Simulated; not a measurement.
# F on Fe(110): change of the work function, part 2 of 5

Wanted: Δφ(θ) for F/Fe(110), starting from the longbridge site.

Plane-wave DFT, PBE, built-in PAW (the session's first sound run).

So far, work function, upper face (eV): step 2 (the clean slab) 4.73.

**3. The covered slab, k-mesh 7×7×1, coverage 0.25 ML**

System of this step: Fe16F (F/Fe(110)). The cell holds 17 atoms: 16 Fe and 1 F. Its edges and angles: a = 4.971 Å, b = 4.971 Å, c = 25.232 Å, α = 90.0°, β = 90.0°, γ = 70.5°. Vacuum lies along c.

The clean slab as it ended is repeated in the plane and the adsorbate is set on one face; the cell's size fixes the coverage, and the k-mesh shrinks with it to keep the sampling density about even. Adsorbate and upper layers relax, since the dipole depends on the height.

Contents of input.yaml:

```yaml
crystal:
  lattice:
    - [4.058792924, -2.87, 0.0]
    - [4.058792924, 2.87, 0.0]
    - [0.0, 0.0, 25.2321103547]
  atoms:
    - { symbol: Fe, position: [0.0, 0.0, 0.3566883576], spin: 2.66 }
    - { symbol: Fe, position: [0.25, 0.25, 0.4371174787], spin: 2.4 }
    - { symbol: Fe, position: [0.0, 0.0, 0.5166129944], spin: 2.36 }
    - { symbol: Fe, position: [0.25, 0.25, 0.5945646363], spin: 2.61 }
    - { symbol: Fe, position: [0.0, 0.5, 0.3566883576], spin: 2.66 }
    - { symbol: Fe, position: [0.25, 0.75, 0.4371174787], spin: 2.4 }
    - { symbol: Fe, position: [0.0, 0.5, 0.5166129944], spin: 2.36 }
    - { symbol: Fe, position: [0.25, 0.75, 0.5945646363], spin: 2.61 }
    - { symbol: Fe, position: [0.5, 0.0, 0.3566883576], spin: 2.66 }
    - { symbol: Fe, position: [0.75, 0.25, 0.4371174787], spin: 2.4 }
    - { symbol: Fe, position: [0.5, 0.0, 0.5166129944], spin: 2.36 }
    - { symbol: Fe, position: [0.75, 0.25, 0.5945646363], spin: 2.61 }
    - { symbol: Fe, position: [0.5, 0.5, 0.3566883576], spin: 2.66 }
    - { symbol: Fe, position: [0.75, 0.75, 0.4371174787], spin: 2.4 }
    - { symbol: Fe, position: [0.5, 0.5, 0.5166129944], spin: 2.36 }
    - { symbol: Fe, position: [0.75, 0.75, 0.5945646363], spin: 2.61 }
    - { symbol: F, position: [0.0, 0.0, 0.6433116424] }
magnetization:
  spin_polarized: true
kpoints:
  mp_grid: { grid: [7, 7, 1] }
hamiltonian:
  xc: pbe
scf:
  occupations: { method: fermi_dirac, width: 0.1 }
  convergence: { dr2_threshold: 1.0e-08 }
efield:
  axis: 3
  dipole_correction: true
  ramp_position: 0.97
  ramp_width: 0.06
relax:
  f_tol: 0.02
  max_steps: 60
  constraints: [{ sites: [0, 1, 4, 5, 8, 9, 12, 13] }]
output:
  bader: true
  dos: { projected: true, e_range: [-8, 4] }
  write_potential: true
  write_density: true
  volumetric_format: npy
  elf: true
```

The run is started by

```
$ dft run input.yaml --threads 4 --pin off --max-ram 12288MiB --backend cpu --events-out ev --progress --plain --runs-dir out
```

Numbers of over 12 decimals in the logs are rounded to 6 here.

The log of the run:

```text
[...]
Crystal: 17 atoms, lattice volume = 587.844 Å³
Basis set: ecut = 420 eV, 11493 PW (Γ), exchange–correlation on 72×72×360 points (8 copies of the dense FFT grid, shifted against one another)
Bands: 182, of which v1, the nominal top of the filled ones, is band 132 counted from 1 (131 counted from 0)
Symmetry: 4 space group operations
k-points: 16 of 49
[...]
Starting moments: Σ|m| = 40.12 μB on 16 of 17 sites
[...]
SCF iter   1: F=—  HF=-72486.969680 eV  |F-HF|=—  |Δ(HF+E_count)|=         —  Δρ=4.24e-2 (↑1.73e-2 ↓4.24e-2)  dr2=3.52e1  dr2_m=2.04e0  M=39.041 μB ∫|m|=39.431 μB  β_m=1.00  ethr=3.10e-3  p=-0.000 e·Å  D=-2.28e-6 V/Å  ΔV_dip=0.00 eV  dr2_dipole=1.55e-3  V_vac-E_F(+/−)=7.50/7.50 eV  ⟨swp⟩=9.4  Hψ=29705  notcnv=0  defer=341
[...]
SCF iter  16: F=-72489.739593 eV  HF=-72489.739593 eV  |F-HF|=3.20e-10  |Δ(HF+E_count)|=   9.30e-9  Δρ=3.15e-7 (↑3.15e-7 ↓2.00e-7)  dr2=1.66e-9  dr2_m=3.87e-11  M=40.157 μB ∫|m|=41.887 μB  ethr=3.80e-12  p=0.019 e·Å  D=5.81e-3 V/Å  ΔV_dip=-0.15 eV  dr2_dipole=1.94e-10  V_vac-E_F(+/−)=4.59/4.74 eV  ⟨swp⟩=15.4  Hψ=41578  notcnv=0
SCF 1 converged in 16 iterations: F = -72489.739593 eV  dr2 = 1.66e-9
[...]
relax step   1: F+E_penalty+E_count = -72489.73959267 eV  Δ(F+E_penalty+E_count) = +0.000e0 eV  max|allowed force component| = 2.122e0 eV/Å  Δτ_max = 0.0000 Å  (16 SCF iters, accepted)
[...]
SCF iter  13: F=-72489.891755 eV  HF=-72489.891755 eV  |F-HF|=1.75e-10  |Δ(HF+E_count)|=   5.98e-9  Δρ=2.63e-7 (↑2.63e-7 ↓2.51e-7)  dr2=1.16e-9  dr2_m=7.68e-11  M=40.225 μB ∫|m|=41.951 μB  ethr=2.47e-12  p=0.001 e·Å  D=3.32e-4 V/Å  ΔV_dip=-0.01 eV  dr2_dipole=1.40e-11  V_vac-E_F(+/−)=4.73/4.74 eV  ⟨swp⟩=12.8  Hψ=37629  notcnv=0
SCF 2 converged in 13 iterations: F = -72489.891755 eV  dr2 = 1.16e-9
[...]
relax step   2: F+E_penalty+E_count = -72489.89175481 eV  Δ(F+E_penalty+E_count) = -1.522e-1 eV  max|allowed force component| = 1.292e0 eV/Å  Δτ_max = 0.0614 Å  (13 SCF iters, accepted)
SCF iter   1: F=—  HF=-72490.006703 eV  |F-HF|=—  |Δ(HF+E_count)|=         —  Δρ=2.60e-3 (↑2.33e-3 ↓2.60e-3)  dr2=1.23e-1  dr2_m=1.98e-2  M=40.317 μB ∫|m|=42.034 μB  β_m=1.00  ethr=6.58e-4  p=0.001 e·Å  D=3.33e-4 V/Å  ΔV_dip=-0.01 eV  dr2_dipole=3.65e-2  V_vac-E_F(+/−)=4.75/4.76 eV  ⟨swp⟩=4.4  Hψ=12129  notcnv=0  defer=570
[...]
SCF iter  14: F=-72489.995359 eV  HF=-72489.995359 eV  |F-HF|=1.19e-9  |Δ(HF+E_count)|=   1.27e-8  Δρ=2.96e-7 (↑2.35e-7 ↓2.96e-7)  dr2=1.45e-9  dr2_m=5.51e-11  M=40.320 μB ∫|m|=42.035 μB  ethr=1.00e-12  p=-0.032 e·Å  D=-9.79e-3 V/Å  ΔV_dip=0.25 eV  dr2_dipole=5.50e-11  V_vac-E_F(+/−)=4.99/4.74 eV  ⟨swp⟩=11.3  Hψ=36295  notcnv=0
SCF 3 converged in 14 iterations: F = -72489.995359 eV  dr2 = 1.45e-9
relax step   3: F+E_penalty+E_count = -72489.99535943 eV  Δ(F+E_penalty+E_count) = -1.036e-1 eV  max|allowed force component| = 1.831e-1 eV/Å  Δτ_max = 0.1013 Å  (14 SCF iters, accepted)
[...]
relax step   4: F+E_penalty+E_count = -72489.99511039 eV  Δ(F+E_penalty+E_count) = +2.490e-4 eV  max|allowed force component| = 1.206e-1 eV/Å  Δτ_max = 0.0295 Å  (12 SCF iters, rejected (line search))
SCF iter   1: F=—  HF=-72489.994809 eV  |F-HF|=—  |Δ(HF+E_count)|=         —  Δρ=1.18e-3 (↑7.33e-4 ↓1.18e-3)  dr2=2.61e-3  dr2_m=4.24e-3  M=40.346 μB ∫|m|=42.063 μB  β_m=1.00  ethr=1.14e-5  p=-0.035 e·Å  D=-1.09e-2 V/Å  ΔV_dip=0.27 eV  dr2_dipole=3.30e-4  V_vac-E_F(+/−)=5.01/4.74 eV  ⟨swp⟩=3.0  Hψ=13690  notcnv=0  defer=588
[...]
SCF iter  11: F=-72489.998050 eV  HF=-72489.998050 eV  |F-HF|=5.34e-9  |Δ(HF+E_count)|=   1.60e-8  Δρ=8.15e-7 (↑2.25e-7 ↓8.15e-7)  dr2=8.26e-9  dr2_m=7.11e-10  M=40.341 μB ∫|m|=42.056 μB  ethr=1.00e-12  p=-0.037 e·Å  D=-1.14e-2 V/Å  ΔV_dip=0.29 eV  dr2_dipole=5.25e-10  V_vac-E_F(+/−)=5.03/4.74 eV  ⟨swp⟩=11.0  Hψ=36220  notcnv=0
SCF 5 converged in 11 iterations: F = -72489.998050 eV  dr2 = 8.26e-9
relax step   5: F+E_penalty+E_count = -72489.99805027 eV  Δ(F+E_penalty+E_count) = -2.691e-3 eV  max|allowed force component| = 1.035e-2 eV/Å  Δτ_max = 0.0145 Å  (11 SCF iters, accepted)
NSCF: frozen V_eff on 16 k-points
[...]
SCF converged after 11 iterations
Magnetization: 40.3408 μB (151.6704 up, 111.3296 down)
Absolute magnetization: 42.0567 μB (∫|ρ↑−ρ↓|, with the PAW one-centre terms)
[...]
Per-site moments (μB) at R_I (Å): [(2.660081, 1.025266), (2.396164, 1.014779), (2.468148, 1.019357), (2.713559, 0.999909), (2.651035, 1.025266), (2.398238, 1.017676), (2.355693, 0.999909), (2.516169, 0.837308), (2.651035, 1.025266), (2.398238, 1.017676), (2.355693, 0.999909), (2.516169, 0.837308), (2.655139, 1.025266), (2.396164, 1.014779), (2.196661, 1.001731), (2.713559, 0.999909), (0.112554, 0.837308)]
Free energy (F): -72489.998050 eV
[...]
Internal energy: -72489.449283 eV  (E = F + TS)
E sigma→0 (E₀):  -72489.723667 eV
Entropy (-TS):   -0.548767 eV (-32.280 meV/atom)
Fermi energy:    2.654562 eV
Dipole field:    D = -0.011435 V/Å  (p = -0.037147 e·Å, saw-weighted, corrected)
Work function:   Φ+ = 5.0267 eV   Φ− = 4.7381 eV
[...]
--- Forces (eV/Å), atoms counted from 1 ---
  atom   1  Fe     0.00000000     0.00000000     0.24850680
  atom   2  Fe    -0.01382742    -0.00000000    -0.31087604
  atom   3  Fe     0.00000000     0.00000000     0.00113368
  atom   4  Fe     0.00111084     0.00000000    -0.00075664
  atom   5  Fe    -0.00000000     0.00000000     0.27676923
  atom   6  Fe     0.00000000    -0.03954128    -0.24370499
  atom   7  Fe     0.00000000     0.00000000     0.00266814
  atom   8  Fe     0.00000000     0.00190288    -0.00326595
  atom   9  Fe    -0.00000000     0.00000000     0.27676923
  atom  10  Fe     0.00000000     0.03954128    -0.24370499
  atom  11  Fe     0.00000000    -0.00000000     0.00266814
  atom  12  Fe     0.00000000    -0.00190288    -0.00326595
  atom  13  Fe     0.00000000     0.00000000     0.30795320
  atom  14  Fe     0.01382742    -0.00000000    -0.31087604
  atom  15  Fe     0.00000000    -0.00000000    -0.00957577
  atom  16  Fe    -0.00111084    -0.00000000    -0.00075664
  atom  17  F      0.00000000     0.00000000     0.01034889
  max |Σ_I F_I| component: 3.43e-5 eV/Å
--- Band table (eV; the first three rows and the last of 32) ---
  k-point 0 ↑: bands = [... 128 lower, 1.5359, 1.5509, 1.5541, 1.5603, 1.5863, 1.6271, 1.6712, 1.8455, ... 46 higher]
  k-point 1 ↑: bands = [... 128 lower, 1.5064, 1.5241, 1.5703, 1.5848, 1.5873, 1.5976, 1.6625, 1.6897, ... 46 higher]
  k-point 2 ↑: bands = [... 128 lower, 1.4787, 1.5034, 1.5307, 1.5572, 1.5642, 1.6041, 1.6274, 1.6324, ... 46 higher]
  k-point 15 ↓: bands = [... 128 lower, 3.7164, 3.8000, 3.8641, 3.8714, 3.9056, 4.0298, 4.0702, 4.1504, ... 46 higher]
--- Relaxed structure (5 steps of the walk, 4 accepted, 0 SCFs on fresh bases) ---
  F+E_penalty+E_count = -72489.99805027 eV   max|allowed force component| = 1.035e-2 eV/Å
  atoms:
    - { symbol: Fe, position: [0.0, 0.0, 0.356688] }
    - { symbol: Fe, position: [0.25, 0.25, 0.437117] }
    - { symbol: Fe, position: [0, 0, 0.516850] }
    - { symbol: Fe, position: [0.252459, 0.252459, 0.593731] }
    - { symbol: Fe, position: [5.551115123125783e-17, 0.500000, 0.356688] }
    - { symbol: Fe, position: [0.250000, 0.750000, 0.437117] }
    - { symbol: Fe, position: [5.551115123125783e-17, 0.500000, 0.516309] }
    - { symbol: Fe, position: [0.261130, 0.738870, 0.596088] }
    - { symbol: Fe, position: [0.500000, 5.551115123125783e-17, 0.356688] }
    - { symbol: Fe, position: [0.750000, 0.250000, 0.437117] }
    - { symbol: Fe, position: [0.500000, 5.551115123125783e-17, 0.516309] }
    - { symbol: Fe, position: [0.738870, 0.261130, 0.596088] }
    - { symbol: Fe, position: [0.5, 0.5, 0.356688] }
    - { symbol: Fe, position: [0.75, 0.75, 0.437117] }
    - { symbol: Fe, position: [0.5, 0.5, 0.516652] }
    - { symbol: Fe, position: [0.747541, 0.747541, 0.593731] }
    - { symbol: F, position: [-1.7139533629802956e-18, 1.7139533629802956e-18, 0.650336] }
--- Bader charges: 17 sites ---
  site symbol  charge [e]  shift [e]    m [muB]
     0     Fe     -0.0195     0.0001     2.7008
     1     Fe      0.0186     0.0001     2.3469
     2     Fe      0.0210     0.0001     2.4207
     3     Fe      0.1104     0.0000     2.7461
     4     Fe     -0.0184     0.0001     2.6908
     5     Fe      0.0171     0.0001     2.3472
     6     Fe      0.0204     0.0001     2.3132
     7     Fe      0.2194     0.0000     2.6703
     8     Fe     -0.0184     0.0001     2.6908
     9     Fe      0.0171     0.0001     2.3472
    10     Fe      0.0204     0.0001     2.3132
    11     Fe      0.2194     0.0000     2.6703
    12     Fe     -0.0156     0.0001     2.6937
    13     Fe      0.0185     0.0001     2.3469
    14     Fe     -0.0026     0.0001     2.1458
    15     Fe      0.1104     0.0000     2.7461
    16      F     -0.7181     0.0002     0.1508
  estimated error of the sums over rays = 6.1e-4 e
```

Run time: 15 min. Hardware: 4 threads of Arm Neoverse V2, shared host; peak memory 4.3 GiB.

Relaxation path:

```csv
step,energy less that of the first step (eV),largest force component (eV/Å)
1,0.0000,2.1218
2,-0.1522,1.2925
3,-0.2558,0.1831
4,-0.2555,0.1206
5,-0.2585,0.0103
```

Relaxation step 4 was tried and not accepted.

Forces are held to the 4 operations that the run works with; a distortion that breaks them can't arise in this run.

The atoms that moved most (Å):

```csv
atom,dx,dy,dz,length
F17,0.000,0.000,0.177,0.177
Fe12,0.000,0.064,0.038,0.075
Fe8,0.000,-0.064,0.038,0.075
Fe4,0.020,0.000,-0.021,0.029
Fe16,-0.020,0.000,-0.021,0.029
Fe11,0.000,0.000,-0.008,0.008
Fe7,0.000,0.000,-0.008,0.008
Fe3,0.000,0.000,0.006,0.006
```

The relaxed structure:

```cif
data_structure
_symmetry_space_group_name_H-M 'P 1'
_symmetry_Int_Tables_number 1
_cell_length_a 4.9710
_cell_length_b 4.9710
_cell_length_c 25.2321
_cell_angle_alpha 90.000
_cell_angle_beta 90.000
_cell_angle_gamma 70.529
_cell_volume 587.84
loop_
_atom_site_label
_atom_site_type_symbol
_atom_site_fract_x
_atom_site_fract_y
_atom_site_fract_z
_atom_site_occupancy
Fe1 Fe 0.00000 0.00000 0.35669 1
Fe2 Fe 0.25000 0.25000 0.43712 1
Fe3 Fe 0.00000 0.00000 0.51685 1
Fe4 Fe 0.25246 0.25246 0.59373 1
Fe5 Fe 0.00000 0.50000 0.35669 1
Fe6 Fe 0.25000 0.75000 0.43712 1
Fe7 Fe 0.00000 0.50000 0.51631 1
Fe8 Fe 0.26113 0.73887 0.59609 1
Fe9 Fe 0.50000 0.00000 0.35669 1
Fe10 Fe 0.75000 0.25000 0.43712 1
Fe11 Fe 0.50000 0.00000 0.51631 1
Fe12 Fe 0.73887 0.26113 0.59609 1
Fe13 Fe 0.50000 0.50000 0.35669 1
Fe14 Fe 0.75000 0.75000 0.43712 1
Fe15 Fe 0.50000 0.50000 0.51665 1
Fe16 Fe 0.74754 0.74754 0.59373 1
F17 F 0.00000 0.00000 0.65034 1
```

This step gave:

```yaml
energy_at_zero_smearing: -72489.7237 eV
total_moment: 40.34 μB
work_function_upper_face: 5.027 eV
work_function_lower_face: 4.738 eV
dipole_along_the_normal: -0.03715 e·Å
step_between_the_vacuum_levels: 0.2885 eV
```

Running mean over 2.029 Å of the planar mean; the ramp of the sawtooth is left out. Electron's electrostatic potential energy less the Fermi level against z:

```csv
z (Å),electron's electrostatic potential energy less the Fermi level (eV)
4,4.74
5,4.73
6,4.67
7,3.90
8,-3.19
9,-9.41
10,-9.47
11,-9.48
12,-9.70
13,-9.55
14,-10.1
15,-9.84
16,-4.64
17,2.91
18,4.88
19,5.02
20,5.03
21,5.03
22,5.03
```

The density of states has structure finer than the step of the table below, so its rows give means over 0.5 eV, whole bins alone (the curve runs from -8 to 1.98 eV). Peaks (eV: height): total -3.28: 42.6, -1.41: 50.6, -1.17: 70.4, -1.08: 60.8, -0.81: 45.2, 1.65: 39.5, 1.95: 57.5; up -4.06: 20.1, -3.37: 33.5, -3.28: 37.9, -3.07: 31.4, -2.62: 24.0, -1.17: 46.1, -0.96: 37.7; down -1.41: 24.4, -1.14: 25.1, -0.81: 22.8, -0.42: 19.9, 1.65: 37.2, 1.71: 36.4, 1.95: 55.0.

Density of states against energy, zero at the Fermi level; means over each step; values in states/eV a cell:

```csv
energy (eV),total,up,down
-7.5,1.04,0.551,0.491
-7.0,2.17,1.59,0.577
-6.5,7.85,4.91,2.94
-6.0,5.28,1.65,3.64
-5.5,3.03,1.41,1.62
-5.0,3.92,2.80,1.11
-4.5,10.4,8.53,1.85
-4.0,15.7,13.7,2.04
-3.5,17.5,14.0,3.51
-3.0,25.7,20.5,5.15
-2.5,28.1,19.7,8.40
-2.0,18.6,11.2,7.37
-1.5,37.4,25.0,12.4
-1.0,48.7,30.4,18.4
-0.5,28.8,12.5,16.3
0.0,16.7,7.83,8.88
0.5,11.1,2.81,8.30
1.0,16.9,2.41,14.5
1.5,28.0,2.92,25.1
```

Projected DOS per atom over height of the atomic layer and energy from the Fermi level. Layers: Fe4 Fe4 Fe4 Fe4 F from below.

Ten even steps from '_' (0.01 states/eV) to '@' (5.71 states/eV), each cell a mean:
```
--------__
::::::::__
........__
..____..__
::......__
--::::::__
==++++==__
======++__
::....::__
--::::::__
::::::::__
::::::::__
........__
........__
__....____
__________
__________
________==
________@@
________::
__________
__________
```
Columns: height of the atomic layer (Å) from 9 to 16.4 (not evenly spaced); rows upwards: energy from the Fermi level (eV) from -7.96 to 1.95.

Projected DOS per atom, spin up over height of the atomic layer and energy from the Fermi level. Layers: Fe4 Fe4 Fe4 Fe4 F from below.

Ten even steps from '_' (0.01 states/eV) to '@' (3.13 states/eV), each cell a mean:
```
__________
__________
__________
__________
..::::..__
..::::..__
==##**==__
**====**__
--....--__
==::::--__
==------__
========__
::....::__
::::::::__
__......__
__________
__________
________..
________@@
________==
__________
__________
```
Columns: height of the atomic layer (Å) from 9 to 16.4 (not evenly spaced); rows upwards: energy from the Fermi level (eV) from -7.96 to 1.95.

Projected DOS per atom, spin down over height of the atomic layer and energy from the Fermi level. Layers: Fe4 Fe4 Fe4 Fe4 F from below.

Values in states/eV, 22 rows by 5 columns, each cell a mean:
```
1.79 1.71 1.72 1.87 0.13
1.22 1.15 1.18 1.50 0.10
0.90 0.58 0.55 0.90 0.07
0.57 0.27 0.27 0.55 0.04
0.90 0.37 0.32 0.54 0.02
1.30 0.76 0.73 1.05 0.03
1.19 1.14 1.03 1.12 0.04
0.67 1.06 1.15 0.79 0.03
0.34 0.43 0.45 0.40 0.04
0.40 0.59 0.63 0.41 0.05
0.29 0.44 0.48 0.31 0.05
0.19 0.34 0.36 0.21 0.05
0.17 0.23 0.24 0.17 0.06
0.13 0.12 0.12 0.11 0.08
0.08 0.12 0.13 0.06 0.07
0.06 0.06 0.08 0.03 0.13
0.07 0.09 0.11 0.03 0.42
0.04 0.07 0.05 0.10 2.22
0.04 0.07 0.05 0.15 2.58
0.01 0.04 0.06 0.04 0.18
0.01 0.04 0.05 0.02 0.04
0.01 0.02 0.02 0.01 0.01
```
Columns: height of the atomic layer (Å) from 9 to 16.4 (not evenly spaced); rows upwards: energy from the Fermi level (eV) from -7.96 to 1.95.

Site moment by atom:

```csv
atom,site moment (μB)
Fe1,2.66
Fe2,2.40
Fe3,2.47
Fe4,2.71
Fe5,2.65
Fe6,2.40
Fe7,2.36
Fe8,2.52
Fe9,2.65
Fe10,2.40
Fe11,2.36
Fe12,2.52
Fe13,2.66
Fe14,2.40
Fe15,2.20
Fe16,2.71
F17,0.11
```

Spin density in the ca plane at fractional y = 0.000, with atoms of Fe and F within 0.2 Å of it.

Values in e/Å³, 7 rows by 16 columns, each cell a mean:
```
0.1 1.5 0.1 0.0 0.1 1.4 0.1 0.0 0.1 0.0 0.0 0.0 0.0 0.0 0.0 0.0
0.0 0.0 0.0 0.0 0.0 0.0 0.0 0.0 0.0 0.0 0.0 0.0 0.0 0.0 0.0 0.0
0.1 0.8 0.1 0.0 0.0 0.7 0.1 0.0 0.0 0.0 0.0 0.0 0.0 0.0 0.0 0.0
0.2 3.2 0.2 0.0 0.1 2.9 0.2 0.0 0.0 0.0 0.0 0.0 0.0 0.0 0.0 0.0
0.0 0.3 0.0 0.0 0.0 0.2 0.0 0.0 0.0 0.0 0.0 0.0 0.0 0.0 0.0 0.0
0.0 0.1 0.0 0.0 0.0 0.1 0.0 0.0 0.0 0.0 0.0 0.0 0.0 0.0 0.0 0.0
0.2 2.7 0.2 0.0 0.1 2.5 0.2 0.0 0.1 0.1 0.0 0.0 0.0 0.0 0.0 0.0
```
Columns run along c (16.0 Å, from fractional 0.31 to 0.94 of the cell), rows up along a (5.0 Å). Atoms in or near the plane, at fractional coordinates: Fe at (0.36, 0.00), Fe at (0.52, 0.00), Fe at (0.36, 0.50), Fe at (0.52, 0.50), F at (0.65, 0.00).

Electrostatic potential energy in the ca plane at fractional y = 0.000, with atoms of Fe and F within 0.2 Å of it. With pseudopotentials it is smooth inside the atoms' cores, unlike the true potential.

Values in eV, 7 rows by 16 columns, each cell a mean:
```
 -3 -37  -6   3  -3 -37  -7   2 -15  -6   8   8   8   8   8   8
  4  -2   3   1   3  -2   3   1   4   7   8   8   8   8   8   8
 -1 -29  -3   3  -1 -28  -3   2   5   7   8   8   8   8   8   8
 -7 -47 -11   4  -7 -47 -11   4   6   7   7   8   8   8   8   8
  2 -16   0   2   1 -16   0   2   5   7   8   8   8   8   8   8
  3  -8   2   2   3  -8   2   1   3   6   8   8   8   8   8   8
 -6 -45  -9   4  -5 -44 -10   3 -23 -12   8   8   8   8   8   8
```
Columns run along c (16.0 Å, from fractional 0.31 to 0.94 of the cell; values clipped at the 3rd and 97th percentile), rows up along a (5.0 Å). Atoms in or near the plane, at fractional coordinates: Fe at (0.36, 0.00), Fe at (0.52, 0.00), Fe at (0.36, 0.50), Fe at (0.52, 0.50), F at (0.65, 0.00).

ELF in the ca plane at fractional y = 0.000, with atoms of Fe and F within 0.2 Å of it. It is the smooth field of the valence electrons, not physical close to the nuclei.

Ten even steps from '0' (0.00) to '9' (0.84), each cell a mean:
```
11478523433423786233226889852000000000000000
11234223333332342233213798631000000000000000
23322234333443222343221243210000000000000000
23222234333443222343322100000000000000000000
11244223333332342233333210000000000000000000
11478523433323785234344421000000000000000000
11489623433324896234444431000000000000000000
11356423333322564233334320000000000000000000
22222234333432222243332100000000000000000000
33332344333443223443221111100000000000000000
22222234333332222243212576420000000000000000
11356423333422564233215999841000000000000000
11589623433424897333227869952000000000000000
```
Columns run along c (16.0 Å, from fractional 0.31 to 0.94 of the cell), rows up along a (5.0 Å). Atoms in or near the plane, at fractional coordinates: Fe at (0.36, 0.00), Fe at (0.52, 0.00), Fe at (0.36, 0.50), Fe at (0.52, 0.50), F at (0.65, 0.00).

The relaxation took 5 steps and lowered the energy by 0.26 eV; the largest force on the free atoms ends at 0.010 eV/Å.

By hand: a sheet of dipoles makes a step −p/(ε₀A) in the electron's potential. With e/ε₀ = 180.95 V·Å, p = -0.03715 e·Å and A = 23.30 Å², that is −180.95 × (-0.03715) / 23.30 = +0.289 eV, and the two vacuum levels of the run differ by +0.289 eV.

The covered face has 5.03 eV, +0.30 eV against the clean one; the bare back face has moved by -0.01 eV, a measure of how thin the slab is.

(Continued in part 3 of 5.)

[Logs are printed without paths, hosts, clocks, repeated set-up lines and the standing remarks that a program may print on its own settings, such as how far it seeks lower states.]

[Hosts, paths, dates, database ids (printed as entryN), source tags and the programs' standing remarks are cut or masked in the printed files.]

[Maps of the electrostatic potential energy from the program leave out the sawtooth potential of an applied field or a dipole correction, so their vacuum need not be flat; planar profiles and work functions include it.]
